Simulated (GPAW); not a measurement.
# Heat dissipated in the emitting and collecting leads of an aluminium chain with one silver atom, at 0.1 V and 300 K

A contact one atom wide can carry a current whose heat appears almost entirely outside it, in the metal on either side. Anyone who wants to cool such a contact, or to read its heating with a thermometer on one electrode, needs to know how much of the power goes to each side. We take an aluminium chain with one silver atom in line and ask how the power is shared between the lead that emits the electrons and the lead that collects them.

## Heat left behind and heat carried across

Let L be the emitter and R the collector. Energies are counted from the Fermi level at zero bias, and the bias is split evenly:

μ_L = +eV/2, μ_R = −eV/2

Transport is taken as coherent and elastic, so an electron keeps its energy E while it crosses. It leaves a vacancy at E in the emitter, and filling that vacancy from the chemical potential releases μ_L − E. In the collector the electron arrives at E and releases E − μ_R. Either quantity may be negative, in which case that lead gives up heat.

With T(E) the transmission per spin and f_L, f_R the Fermi functions of the leads, the net flow of electrons gives

P_L = (2/h) ∫ (μ_L − E) T(E) (f_L − f_R) dE

P_R = (2/h) ∫ (E − μ_R) T(E) (f_L − f_R) dE

In the sum E cancels and μ_L − μ_R = eV remains, so P_L + P_R = IV = P. In the difference the chemical potentials cancel:

P_R − P_L = (4/h) ∫ E T(E) (f_L − f_R) dE

The factor f_L − f_R is even in E. A transmission that is even about the Fermi level therefore heats both leads equally, and only the odd part of T(E) can separate them.

## The integrals

The one approximation in T(E) is a straight line, T(E) = T₀ + T′E. We then need the integrals

Mₙ = ∫ Eⁿ (f_L − f_R) dE, n = 0, 1, 2

Raising the chemical potential μ of a Fermi function f by dμ changes it by (−∂f/∂E) dμ. Hence, with E = μ + x,

Mₙ = ∫ dμ ∫ (μ + x)ⁿ (−∂f/∂x) dx, μ from −eV/2 to +eV/2

The weight −∂f/∂x is even in x and has unit area. Its second moment follows with y = x/k_BΘ and an integration by parts:

⟨x²⟩ = 4(k_BΘ)² ∫₀^∞ y/(e^y + 1) dy = 4(k_BΘ)² × π²/12 = (π²/3)(k_BΘ)²

The integration over μ now gives

M₀ = eV

M₁ = 0

M₂ = (eV)³/12 + (π²/3)(k_BΘ)² eV

These are exact at any ratio of bias to temperature. With G₀ = 2e²/h the results are

P = G₀T₀V²

P_R − P_L = (2G₀T′/e²) [(π²/3)(k_BΘ)² eV + (eV)³/12]

The first term in the bracket is the Peltier heat. To see this, let L be warmer by a small δΘ and let no current flow. To first order,

f_L − f_R = (−∂f/∂E) [μ_L − μ_R + E δΘ/Θ]

and zero current requires

T₀(μ_L − μ_R) + T′(π²/3)(k_BΘ)² δΘ/Θ = 0

The thermopower is thus

S = −(π²/3)(k_B²Θ/e) T′/T₀

With G = G₀T₀, the linear term for positive T′ equals 2GΘ|S|V. The cubic term remains at zero temperature.

## Numbers for the chain

| quantity | symbol | value | unit | origin |
| --- | --- | --- | --- | --- |
| transmission per spin one grid step below the Fermi level | T_- | 0.6280 | – | computed [1] |
| transmission at the Fermi level | T_0 | 0.6560 | – | computed [1] |
| transmission one grid step above | T_+ | 0.6776 | – | computed [1] |
| grid step | δ | 0.02500 | eV | computed [1] |
| bias, split evenly | V | 0.1 | V | chosen condition |
| temperature of both leads | Θ | 300 | K | chosen condition |
| level of the transmission function | level | PBE, dzp atomic-orbital basis | – | computed [1] |

[1] Computed: GPAW 26.7.0, PAW setups; Landauer transmission from Green's functions with principal layers (ASE), zero bias.

Constants: k_B = 8.6173×10⁻⁵ eV/K; G_0 = 7.7481×10⁻⁵ S.

The slope comes from the two grid points beside the Fermi level:

T′ = (T₊ − T₋)/(2δ) = (0.6776 − 0.6280)/(2 × 0.02500 eV) = 0.992 eV⁻¹

It is positive: electrons cross more easily in the upper part of the window, and the thermopower is negative.

The thermal energy is

k_BΘ = 8.6173×10⁻⁵ eV/K × 300 K = 0.02585 eV

The total power is

P = G₀T₀V² = 7.7481×10⁻⁵ S × 0.6560 × (0.1 V)² = 5.08×10⁻⁷ W = 508 nW

For the difference, energies in eV divided by e become volts, and T′ in eV⁻¹ becomes the same number in V⁻¹. The product S·V² is a watt. The Peltier part is

ΔP₁ = 2G₀T′ (π²/3)(k_BΘ)² V = 2 × 7.7481×10⁻⁵ × 0.992 × (π²/3) × 0.02585² × 0.1 W = 33.8 nW

and the cubic part is

ΔP₃ = 2G₀T′ V³/12 = 2 × 7.7481×10⁻⁵ × 0.992 × 0.1³/12 W = 12.8 nW

Together,

P_R − P_L = 33.8 nW + 12.8 nW = 46.6 nW

Since P_R + P_L = P, the collector's share is

P_R/P = 1/2 + (P_R − P_L)/(2P) = 0.5 + 46.6/(2 × 508) = 0.546

The collector takes about 55 % of the heat and the emitter about 45 %.

At small bias the cubic term drops out and P_L = ½GV(V − 2Θ|S|). The emitter is then cooled below

V_cool = 2Θ|S| = 2 × (0.992/0.6560) × (π²/3) × 0.02585² V = 6.65 mV

The chosen bias is far above this, so both leads are heated.

## Against the full integrals

The reference evaluates the integrals for P_L and P_R numerically, with the Fermi functions and the whole computed zero-bias T(E) in place of the straight line. The curve is listed here in steps of 0.05 eV.

transmission over the range that the bias window and its thermal edges cover (input of the reference) (computed: GPAW 26.7.0, PAW setups; Landauer transmission from Green's functions with principal layers (ASE), zero bias):

| E − E_F (eV) | T(E) |
| --- | --- |
| −0.2000 | 0.2775 |
| −0.1500 | 0.3938 |
| −0.1000 | 0.5035 |
| −0.05000 | 0.5931 |
| 0 | 0.6560 |
| 0.05000 | 0.6931 |
| 0.1000 | 0.7096 |
| 0.1500 | 0.7122 |
| 0.2000 | 0.7074 |

| quantity | this estimate | held against | unit | estimate less reference |
| --- | --- | --- | --- | --- |
| difference of the two powers | 46.6 | 48.3 (a) | nW | −1.7 (−3.5 %) |
| total power | 508 | 496 (a) | nW | +12 (+2.4 %) |
| share in the collector | 0.546 | 0.549 (a) | – | −0.0030 |

(a) Full calculation, as in [1].

The curve accounts for both misses in power. The difference depends on T(E) − T(−E). At 0.1 eV this is 0.7096 − 0.5035 = 0.2061, which corresponds to a mean slope about 4 % steeper than T′. The weight E²(f_L − f_R) is largest near 0.07 eV and reaches well past 0.1 eV, so the tangent at the Fermi level gives too small a difference, by about the amount found.

The total power depends on the even part. The mean of T at ±0.05 eV lies about 2 % below T₀, and at ±0.1 eV about 8 % below. The straight line misses this downward curvature and makes the total too large.

Both errors lower the collector's share. It still looks very close because one half of it is fixed by symmetry; the excess over one half, 0.046 against 0.049, is about 6 % too small.

This agreement supports the straight line, but both calculations keep T(E) rigid under bias and use the same curve. The result is also sensitive to where the Fermi level lies on that curve. Suppose it were displaced by 0.1 eV either way. From the table, the slope is about 0.2 eV⁻¹ around +0.1 eV and about 2 eV⁻¹ around −0.1 eV. The difference of the two powers would thus fall to roughly a fifth or a quarter, or about double. That the collector receives more heat is therefore safer than the size of the difference. Bulk electrodes, with broader bands and better screening than these monatomic chains, could also change the slope.

In an experiment on one lead, reversing the bias exchanges the roles of emitter and collector, and the change in that lead's heating gives P_R − P_L.

## Where the formula holds

**Bias and temperature.** T(E) must be nearly straight over the bias window and its thermal edges. Here the curve flattens near 0.15 eV, so at larger bias or higher temperature the full integrals take over. Within the linear range, the Peltier term leads for eV < 2πk_BΘ and the cubic term above that. At 300 K the crossover lies somewhat above the bias used here.

**Length.** The junction must be shorter than the inelastic length, so that electrons relax inside the leads. At 0.1 V they have enough energy to excite atomic vibrations. Such events release part of the heat in the junction itself, and in a longer chain ordinary distributed Joule heating takes over.

**Coupling.** The silver atom must be strongly coupled to its neighbours. With weak coupling, T(E) becomes a resonance narrower than k_BΘ and the slope at one energy no longer suffices; weaker still, charging of the atom governs the current.

Measured cost of this study's runs, whether or not they are used above (GPAW, PBE, LCAO, Al14Ag, 15 atoms, k-mesh 1×1×2, basis dzp), all on 1 thread of Arm Neoverse V1, shared host:

| run | transverse mesh | wall time |
| --- | --- | --- |
| relaxation | – | 3.1 min |
| transmission | 1×1 | 64 s |
